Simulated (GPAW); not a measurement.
## V K ELNES/XANES of VPt (P4/mmm) from DFT

What does one-electron theory with a core hole give for the V K edge of VPt (P4/mmm)?

Calculated with GPAW 26.7.0; X-ray absorption from dipole matrix elements to empty bands, plane-wave PAW LDA, without spin-orbit coupling.

## 1. Set-up

Symmetry: P4/mmm, No. 123, tetragonal system. The conventional cell has a = 2.694 Å, b = 2.694 Å, c = 3.880 Å, α = 90.00°, β = 90.00°, γ = 90.00°. Nearest to Pt lie 4 Pt at 2.69 Å and 8 V at 2.72 Å. Nearest to V lie 4 V at 2.69 Å and 8 Pt at 2.72 Å. Farther neighbours are not listed.

As a file:

```xyz
2
Lattice="2.6941 0.0000 0.0000 0.0000 2.6941 0.0000 0.0000 0.0000 3.8800" Properties=species:S:1:pos:R:3 pbc="T T T"
Pt    0.0000    0.0000    0.0000
V     1.3470    1.3470    1.9400
```

## 2. The field without a hole

The ground state comes first: it tells whether the system has a gap, which decides how the excited electron is treated.

Input file scf.py:

```python
import numpy as np
from ase import Atoms
from ase.parallel import parprint, paropen
from gpaw import GPAW, PW, FermiDirac, Mixer, MixerDif, setup_paths
from gpaw.test import gen
setup_paths.insert(0, '.')
gen('V', name='nch1s', xcname='LDA', corehole=(1, 0, 0), write_xml=True)
from gpaw.mpi import world
world.barrier()

atoms = Atoms('PtV',
    cell=[[2.69407684, 0, 0],
     [0, 2.69407684, 0],
     [0, 0, 3.88]],
    scaled_positions=[[0, 0, 0],
     [0.5, 0.5, 0.5]],
    magmoms=[0.0, 2.0],
    pbc=True)
atoms.calc = calc = GPAW(legacy_gpaw=True, mode=PW(430, force_complex_dtype=True), xc='LDA', setups={1: 'nch1s'},
    kpts={'size': (9, 9, 6), 'gamma': True}, occupations=FermiDirac(0.05),
    charge=0, mixer=MixerDif(0.05, 8, 50), maxiter=150,
    convergence={'density': 0.0001, 'eigenstates': 1e-6}, txt='scf.txt')
energy = atoms.get_potential_energy() + calc.get_reference_energy()
ef = calc.get_fermi_level()
out = dict(energy=energy, fermi=ef, forces=atoms.get_forces().tolist(), magmoms=atoms.get_magnetic_moments().tolist())
parprint(f'all-electron energy {energy:.4f} eV, Fermi level {ef:.4f} eV')
ev = np.array([[calc.get_eigenvalues(k, s) for k in range(len(calc.get_ibz_k_points()))] for s in range(calc.get_number_of_spins())])
out['homo'], out['lumo'], out['counts'] = ev[ev < ef].max(), ev[ev > ef].min(), sorted(set((ev < ef).sum((0, 2)).tolist()))
out['filled'] = (ev[:, 0] < ef).sum(1).tolist()
import json
with paropen('out.json', 'w') as f:
    json.dump(out, f)
```

Launch:

```
$ OMP_NUM_THREADS=1 mpirun -n 4 gpaw python scf.py
```

Numbers of over 12 decimals in the logs are rounded to 6 here.

The program printed:

```text
Input parameters:
  convergence: {density: 0.0001,
                eigenstates: 1e-06}
  kpts: {gamma: True,
         size: (9, 9, 6)}
  maxiter: 150
  mixer: {backend: pulay,
          beta: 0.05,
          method: difference,
          nmaxold: 8,
          weight: 50}
  mode: {ecut: 430.0,
         force_complex_dtype: True,
         name: pw}
  occupations: {fixmagmom: False,
                name: fermi-dirac,
                width: 0.05}
  setups: {1: nch1s}

Initialize ...

[... PAW data sets ...]

Reference energy: -525864.350703  # eV

Spin-polarized calculation.
Initial magnetic moment: 2.000000

[... convergence settings ...]
Symmetries present (total): 16
  [... symmetry matrices ...]

486 k-points: 9 x 9 x 6 Monkhorst-Pack grid + [0.000000,0.000000,1/12]
60 k-points in the irreducible part of the Brillouin zone
       k-points in crystal coordinates                weights
   0:     0.00000000    0.00000000    0.00000000          1/486
   1:     0.00000000    0.00000000    0.16666667          2/486
   2:     0.00000000    0.00000000    0.33333333          2/486
   3:     0.00000000    0.00000000    0.50000000          1/486
   4:     0.11111111    0.00000000    0.00000000          4/486
   5:     0.11111111    0.00000000    0.16666667          8/486
   6:     0.11111111    0.00000000    0.33333333          8/486
   7:     0.11111111    0.00000000    0.50000000          4/486
   8:     0.11111111    0.11111111    0.00000000          4/486
   9:     0.11111111    0.11111111    0.16666667          8/486
          ...
  59:     0.44444444    0.44444444    0.50000000          4/486

Wave functions: Plane wave expansion
  Cutoff energy: 430.000 eV
  Number of coefficients (min, max): 548, 589
  Pulay-stress correction: 0.000000 eV/Ang^3 (de/decut=0.000000)
  Using FFTW library
  Wavefunction extrapolation:
    Improved wavefunction reuse through dual PAW basis

Occupation numbers: Fermi-Dirac:
  width: 0.0500  # eV

Eigensolver
   Davidson(niter=2)

Densities:
  Coarse grid: 14*14*20 grid
  Fine grid: 28*28*40 grid
  Total Charge: 0.000000

Density mixing:
  Method: difference
  Backend: pulay
  Linear mixing parameter: 0.05
  old densities: 8
  Width of damping distribution: 1.1
  Damping of long wavelength oscillations: 50

[... Hamiltonian set-up ...]
Number of atoms: 2
Number of atomic orbitals: 25
Number of bands in calculation: 23
Number of valence electrons: 29
Bands to converge: occupied

... initialized

Initializing position-dependent things.

Density initialized from atomic densities
Creating initial wave functions:
  23 bands from LCAO basis set

Positions:
   0 Pt     0.000000    0.000000    0.000000    ( 0.0000,  0.0000,  0.0000)
   1 V      1.347038    1.347038    1.940000    ( 0.0000,  0.0000,  2.0000)

Unit cell:
           periodic     x           y           z      points  spacing
  1. axis:    yes    2.694077    0.000000    0.000000    14     0.1924
  2. axis:    yes    0.000000    2.694077    0.000000    14     0.1924
  3. axis:    yes    0.000000    0.000000    3.880000    20     0.1940

  Lengths:   2.694077   2.694077   3.880000
  Angles:   90.000000  90.000000  90.000000

Effective grid spacing dv^(1/3) = 0.1930

iter:   1   -20.879362                   +2.0027
iter:   2   -19.775586   -0.89  -1.22    +1.2047
iter:   3   -19.456867   -1.78  -1.36    -0.0861
iter:   4   -18.674798   -1.35  -1.43    +0.0738
iter:   5   -18.560154   -2.80  -1.85    +0.0428
iter:   6   -18.564069   -4.61  -2.01    +0.0250
iter:   7   -18.519286   -2.85  -1.99    +0.0114
iter:   8   -18.513841   -3.29  -2.46    +0.0049
iter:   9   -18.513742c  -4.43  -2.94    -0.0000
iter:  10   -18.513873c  -5.30  -2.99    -0.0005
iter:  11   -18.514052c  -4.32  -2.95    -0.0005
iter:  12   -18.513647c  -5.06  -3.16    -0.0003
iter:  13   -18.513713c  -5.59  -3.70    -0.0001
iter:  14   -18.513677c  -6.98c -4.00c   -0.0000

Converged after 14 iterations.

Dipole moment: (-0.000000, -0.000000, -0.000000) |e|*Ang

Total magnetic moment: (0.000000, 0.000000, -0.000017)
Local magnetic moments:
   0 Pt ( 0.000000,  0.000000, -0.000016)
   1 V  ( 0.000000,  0.000000, -0.000003)

Energy contributions relative to reference atoms: (reference = -525864.350703)

Kinetic:        -14.084318
Potential:       +9.864096
External:        +0.000000
XC:             -13.895413
Entropy (-ST):   -0.015264
Local:           -0.390410
SIC:             +0.000000
--------------------------
Free energy:    -18.521309
Extrapolated:   -18.513677

Spin contamination: 0.000007 electrons
Showing only first 2 kpts
                      Up                     Down
 Kpt  Band  Eigenvalues  Occupancy  Eigenvalues  Occupancy
  0    12     10.05079    1.00000     10.05078    1.00000
  0    13     10.16388    1.00000     10.16388    1.00000
  0    14     11.42352    0.33216     11.42350    0.33223
  0    15     13.34517    0.00000     13.34517    0.00000

  1    12     10.02071    1.00000     10.02071    1.00000
  1    13     10.07676    1.00000     10.07675    1.00000
  1    14     10.98214    0.99971     10.98213    0.99971
  1    15     12.32809    0.00000     12.32808    0.00000

Fermi level: 11.38859

No gap
No difference between direct/indirect transitions

Forces in eV/Ang:
  0 Pt    0.00000    0.00000    0.00000
  1 V     0.00000    0.00000    0.00000
Scalar-relativistic atomic LDA calculation for V (Vanadium, Z=23)
Core hole in 1s state (1s occupation: 2.0)
600 radial gridpoints.
|------------------------------------------------|
|------------------------------------------------|
[... the atom generator's iteration count ...]

Energy contributions:
-------------------------
Kinetic:     +955.029371
XC:           -43.122236
Potential:  -1858.849044
-------------------------
Total:       -946.941909

state      eigenvalue         ekin         rmax
-----------------------------------------------
1s^2.0 :  -196.597232   257.919670        0.044
2s^2.0 :   -22.085145    45.302139        0.256
2p^6.0 :   -18.478769    44.150141        0.208
3s^2.0 :    -2.565793     9.552670        0.820
3p^6.0 :    -1.615533     8.189495        0.844
3d^3.0 :    -0.197746     4.508086        0.888
4s^2.0 :    -0.178072     0.959169        2.730
4p^0.0 :    -0.056085     0.492748        3.640
-----------------------------------------------
(units: Bohr and Hartree)

Generating PAW setup
Kinetic energy of the core from tauc = 876.584188
Cutoffs:
rc(s)=2.370
rc(p)=2.420
rc(d)=2.210
rc(vbar)=2.310
rc(comp)=2.240
rc(nct)=2.420

Kinetic energy of the core states: 871.344464
Charge: 0.0
Core electrons: 10.0
Valence electrons: 13.0
Pseudo-core charge: 0.000000
Shape function alpha=1.993
Pseudo-electron charge 4.828295
state    eigenvalue         norm
--------------------------------
3s(2) :    -2.565793     0.236428
4s(2) :    -0.178072     1.003464
3p(6) :    -1.615533     0.171625
4p(0) :    -0.056085     0.989693
3d(3) :    -0.197746     0.439587
*d    :     0.802254
--------------------------------

Diagonalizing with gridspacing h=0.050

state   all-electron     PAW
-------------------------------
3s:      -2.565793    -2.566150
3p:      -1.615533    -1.616425
3d:      -0.197746    -0.198316
*f:                    0.067119
-------------------------------
all-electron energy -525882.8644 eV, Fermi level 11.3886 eV
```

Run time: 11 s. Hardware: 4 MPI ranks of Intel Xeon Platinum 8375C at 2.90GHz (Ice Lake), shared host; peak memory 0.22 GiB; 41 s of CPU time.

The mesh shows no gap, so the system is treated as a metal and the core electron is put at the Fermi level (neutral cell).

## 3. Spectrum without a core hole, V atom 2

Without a hole the spectrum is the empty density of states of the right symmetry on the absorber, weighted by matrix elements. It needs only the small cell and serves as the baseline. The data set with a hole of occupation 0 only carries the core orbital.

The absorber has 4 V at 2.69 Å and 8 Pt at 2.72 Å (cuboctahedral, site symmetry 4/mmm).

Input file xas.py:

```python
import numpy as np
from ase import Atoms
from ase.parallel import parprint, paropen
from gpaw import GPAW, PW, FermiDirac, Mixer, MixerDif, setup_paths
from gpaw.test import gen
setup_paths.insert(0, '.')
gen('V', name='nch1s', xcname='LDA', corehole=(1, 0, 0), write_xml=True)
from gpaw.mpi import world
world.barrier()

atoms = Atoms('PtV',
    cell=[[2.69407684, 0, 0],
     [0, 2.69407684, 0],
     [0, 0, 3.88]],
    scaled_positions=[[0, 0, 0],
     [0.5, 0.5, 0.5]],
    magmoms=[0.0, 2.0],
    pbc=True)
atoms.calc = calc = GPAW(legacy_gpaw=True, mode=PW(430, force_complex_dtype=True), xc='LDA', setups={1: 'nch1s'},
    kpts={'size': (12, 12, 9), 'gamma': True}, occupations=FermiDirac(0.1),
    charge=0, mixer=MixerDif(0.05, 8, 50), maxiter=150,
    convergence={'density': 0.0001, 'eigenstates': 1e-6}, txt='scf.txt')
energy = atoms.get_potential_energy() + calc.get_reference_energy()
ef = calc.get_fermi_level()
out = dict(energy=energy, fermi=ef, forces=atoms.get_forces().tolist(), magmoms=atoms.get_magnetic_moments().tolist())
parprint(f'all-electron energy {energy:.4f} eV, Fermi level {ef:.4f} eV')
ev = np.array([[calc.get_eigenvalues(k, s) for k in range(len(calc.get_ibz_k_points()))] for s in range(calc.get_number_of_spins())])
out['homo'], out['lumo'], out['counts'] = ev[ev < ef].max(), ev[ev > ef].min(), sorted(set((ev < ef).sum((0, 2)).tolist()))
out['filled'] = (ev[:, 0] < ef).sum(1).tolist()

from ase.units import Ha
from gpaw.xas import dipole_matrix_elements
nb = int(calc.get_number_of_electrons() / 2) + 30
top = nb
nscf = calc.fixed_density(kpts={'size': (8, 8, 5), 'gamma': True},
    convergence={'eigenstates': 1.0}, txt='nscf.txt')
nscf.diagonalize_full_hamiltonian(nbands=nb)
cell = atoms.cell.array
ops = [cell.T @ U.T @ np.linalg.inv(cell.T) for U in nscf.wfs.kd.symmetry.op_scc]
E = np.arange(-25, 34, 0.1)
fwhm = np.interp(E, [4, 25], [1.01, 3.5])
Y, X, zero, highest = 0, 0, 1e9, 1e9
for spin in range(nscf.get_number_of_spins()):
    wfs = nscf.wfs
    mine = wfs.bd.get_slice()  # this rank's bands
    A = dipole_matrix_elements(wfs.setups[1])
    eps = np.zeros((wfs.kd.nibzkpts, nb))
    d = np.zeros((3, A.shape[1], wfs.kd.nibzkpts, nb), complex)
    for kpt in wfs.kpt_u:
        if kpt.s == spin and 1 in kpt.P_ani:
            eps[kpt.k, mine] = kpt.eps_n * Ha
            d[:, :, kpt.k, mine] = (kpt.weight * wfs.nspins / 2) ** 0.5 * np.inner(A, kpt.P_ani[1])
    world.sum(eps)
    world.sum(d)
    T = np.einsum('amkn,bmkn->abkn', d, d.conj()).real
    T = sum(np.einsum('ai,ijkn,bj->abkn', R, T, R) for R in ops) / len(ops)
    empty = eps > ef
    zero, highest = min(zero, eps[empty].min()), min(highest, eps[:, top - 1].min())
    lines = [(eps, T, empty)] if spin == 0 else lines + [(eps, T, empty)]
for eps, T, empty in lines:
    f = np.einsum('aakn->akn', T).reshape(3, -1)
    x = eps.ravel() - zero
    w = np.interp(x, E, fwhm) / 2.35482
    g = np.exp(-0.5 * ((E[:, None] - x) / w) ** 2) / (w * (2 * np.pi) ** 0.5)
    Y = Y + (f * empty.ravel()) @ g.T
    X = X + (f * ~empty.ravel()) @ g.T
out.update(E=E.round(2).tolist(), xas=Y.tolist(), xes=X.tolist(), zero=zero, valid=highest - zero, nk=len(eps), nb=nb)
for i in range(0, len(E), 10):
    parprint(f'{E[i]:7.2f}', *(f'{v:10.3e}' for v in Y[:, i]))
import json
with paropen('out.json', 'w') as f:
    json.dump(out, f)
```

Launch:

```
$ OMP_NUM_THREADS=1 mpirun -n 4 gpaw python xas.py
```

The program printed:

```text
Input parameters:
  convergence: {density: 0.0001,
                eigenstates: 1e-06}
  kpts: {gamma: True,
         size: (12, 12, 9)}
  maxiter: 150
  mixer: {backend: pulay,
          beta: 0.05,
          method: difference,
          nmaxold: 8,
          weight: 50}
  mode: {ecut: 430.0,
         force_complex_dtype: True,
         name: pw}
  occupations: {fixmagmom: False,
                name: fermi-dirac,
[...]
3s:      -2.565793    -2.566150
3p:      -1.615533    -1.616425
3d:      -0.197746    -0.198316
*f:                    0.067119
-------------------------------
all-electron energy -525882.8768 eV, Fermi level 11.3214 eV
 -25.00 3.084e-254 3.084e-254 1.984e-254
 -24.00 1.732e-244 1.732e-244 1.116e-244
 -23.00 6.184e-235 6.184e-235 3.994e-235
 -22.00 1.405e-225 1.405e-225 9.111e-226
[...]
32.00  6.671e-07  6.671e-07  6.054e-07
  33.00  6.275e-07  6.275e-07  5.760e-07
[key lines of the parts left out:]
Converged after 16 iterations.
Dipole moment: (0.000000, -0.000000, -0.000000) |e|*Ang
Free energy:    -18.551791
Fermi level: 11.32139
```

Run time: 29 s. Hardware: 4 MPI ranks; peak memory 0.29 GiB.

The V K spectrum, V atom 2, no core hole (energy from the lowest empty level; intensity scaled to a mean of 1 over the first 20 eV; polarised curves are means over the symmetry-equivalent atoms):

```
E (eV)  isotropic  ε ⊥ c  ε ∥ c
 -2.00       0.00   0.00   0.00
 -1.25       0.00   0.00   0.00
 -0.50       0.03   0.04   0.02
  0.25       0.30   0.35   0.21
  1.00       0.50   0.62   0.26
  1.75       0.52   0.65   0.27
  2.50       0.56   0.66   0.38
  3.25       0.50   0.50   0.50
  4.00       0.46   0.42   0.53
  4.75       0.73   0.70   0.80
  5.50       0.58   0.58   0.59
  6.25       0.54   0.62   0.38
  7.00       0.56   0.56   0.56
  7.75       0.56   0.58   0.50
  8.50       0.61   0.73   0.39
  9.25       0.72   0.79   0.58
 10.00       0.96   0.92   1.03
 10.75       1.15   1.12   1.21
 11.50       1.28   1.33   1.18
 12.25       1.55   1.58   1.48
 13.00       1.81   1.76   1.93
 13.75       1.93   1.81   2.17
 14.50       1.87   1.73   2.14
 15.25       1.68   1.54   1.96
 16.00       1.45   1.32   1.69
 16.75       1.21   1.11   1.41
 17.50       1.08   0.98   1.27
 18.25       1.11   1.02   1.30
 19.00       1.27   1.19   1.42
 19.75       1.41   1.37   1.49
 20.50       1.46   1.47   1.44
 21.25       1.40   1.45   1.31
 22.00       1.26   1.32   1.15
 22.75       1.11   1.16   1.02
 23.50       1.00   1.03   0.93
 24.25       0.93   0.97   0.86
 25.00       0.91   0.95   0.83
 25.75       0.91   0.96   0.82
 26.50       0.92   0.97   0.82
 27.25       0.92   0.96   0.84
 28.00       0.91   0.95   0.84
 28.75       0.90   0.93   0.83
 29.50       0.88   0.92   0.82
 30.25       0.87   0.91   0.80
 31.00       0.85   0.89   0.78
 31.75       0.81   0.84   0.76
```

Main maxima below 30 eV (height): 2.6 eV (0.57), 4.9 eV (0.74), 13.8 eV (1.93) and 20.4 eV (1.46). A K edge sees empty p states. The weak features of the first eV are p character mixed into the empty d bands; the main 4p edge lies above them.

The same matrix elements for filled bands give the V K emission of V atom 2 (ground-state approximation; energy from the lowest empty level, largest value 1):

```
E (eV)  emission
-24.00      0.00
-23.25      0.00
-22.50      0.00
-21.75      0.00
-21.00      0.00
-20.25      0.00
-19.50      0.00
-18.75      0.00
-18.00      0.00
-17.25      0.00
-16.50      0.00
-15.75      0.00
-15.00      0.00
-14.25      0.00
-13.50      0.00
-12.75      0.00
-12.00      0.00
-11.25      0.00
-10.50      0.00
 -9.75      0.00
 -9.00      0.02
 -8.25      0.09
 -7.50      0.20
 -6.75      0.31
 -6.00      0.51
 -5.25      0.93
 -4.50      0.93
 -3.75      0.65
 -3.00      0.42
 -2.25      0.43
 -1.50      0.62
 -0.75      0.71
  0.00      0.28
  0.75      0.02
  1.50      0.00
  2.25      0.00
  3.00      0.00
```

Emission maxima: -5.0 eV (1.00) and -1.0 eV (0.73).

## 4. Supercell without a hole, the energy reference

The photon energy needs a difference of total energies, so the cell and mesh of the coming hole run are first run without a hole.

Edit scf.py of step 2 so:

```diff
@@ -10,12 +10,18 @@
 
-atoms = Atoms('PtV',
-    cell=[[2.69407684, 0, 0],
-     [0, 2.69407684, 0],
-     [0, 0, 3.88]],
+atoms = Atoms('Pt4V4',
+    cell=[[0, 5.38815367, 0],
+     [-5.38815367, 0, 0],
+     [2.69407684, 2.69407684, 3.88]],
     scaled_positions=[[0, 0, 0],
+     [0, 0.5, 0],
+     [0.5, 0, 0],
+     [0.5, 0.5, 0],
+     [0, 0, 0.5],
+     [0, 0.5, 0.5],
+     [0.5, 0, 0.5],
      [0.5, 0.5, 0.5]],
-    magmoms=[0.0, 2.0],
+    magmoms=[0.0, 0.0, 0.0, 0.0, 2.0, 2.0, 2.0, 2.0],
     pbc=True)
-atoms.calc = calc = GPAW(legacy_gpaw=True, mode=PW(430, force_complex_dtype=True), xc='LDA', setups={1: 'nch1s'},
-    kpts={'size': (9, 9, 6), 'gamma': True}, occupations=FermiDirac(0.05),
+atoms.calc = calc = GPAW(legacy_gpaw=True, mode=PW(430, force_complex_dtype=True), xc='LDA', setups={4: 'nch1s'},
+    kpts={'size': (5, 5, 5), 'gamma': True}, occupations=FermiDirac(0.1),
     charge=0, mixer=MixerDif(0.05, 8, 50), maxiter=150,
```

Launch:

```
$ OMP_NUM_THREADS=1 mpirun -n 4 gpaw python scf.py
```

The program printed:

```text
Input parameters:
  convergence: {density: 0.0001,
                eigenstates: 1e-06}
  kpts: {gamma: True,
         size: (5, 5, 5)}
  maxiter: 150
  mixer: {backend: pulay,
          beta: 0.05,
          method: difference,
          nmaxold: 8,
          weight: 50}
  mode: {ecut: 430.0,
         force_complex_dtype: True,
         name: pw}
  occupations: {fixmagmom: False,
                name: fermi-dirac,
[...]
4s(2) :    -0.178072     1.003464
3p(6) :    -1.615533     0.171625
4p(0) :    -0.056085     0.989693
3d(3) :    -0.197746     0.439587
*d    :     0.802254
--------------------------------

Diagonalizing with gridspacing h=0.050

state   all-electron     PAW
-------------------------------
3s:      -2.565793    -2.566150
3p:      -1.615533    -1.616425
3d:      -0.197746    -0.198316
*f:                    0.067119
-------------------------------
all-electron energy -2103531.4704 eV, Fermi level 11.3523 eV
[key lines of the parts left out:]
Converged after 18 iterations.
Dipole moment: (0.000000, 0.000000, -0.000000) |e|*Ang
Free energy:    -74.190352
Fermi level: 11.35230
```

It took 2 min on 4 MPI ranks; peak memory 0.51 GiB.

Reference energy: -2103531.470 eV with the cores included.

(Part 1 of 3 ends here.)

[Banner, clock and machine lines of the logs are left out without a mark of their own.]

[Logs are printed without paths, hosts, clocks, repeated set-up lines and the standing remarks that a program may print on its own settings, such as how far it seeks lower states.]

[Hosts, paths, dates, database ids (printed as entryN), source tags and the programs' standing remarks are cut or masked in the printed files.]

[Lists of maxima count a maximum above −3 eV only where it reaches 4 % of the highest in the window and stands out from its surroundings by 2 % of it (1.5 % where it reaches 55 %); shoulders and weaker maxima are passed over, and of the rest the first, up to two pre-edge ones and the few strongest are named.]
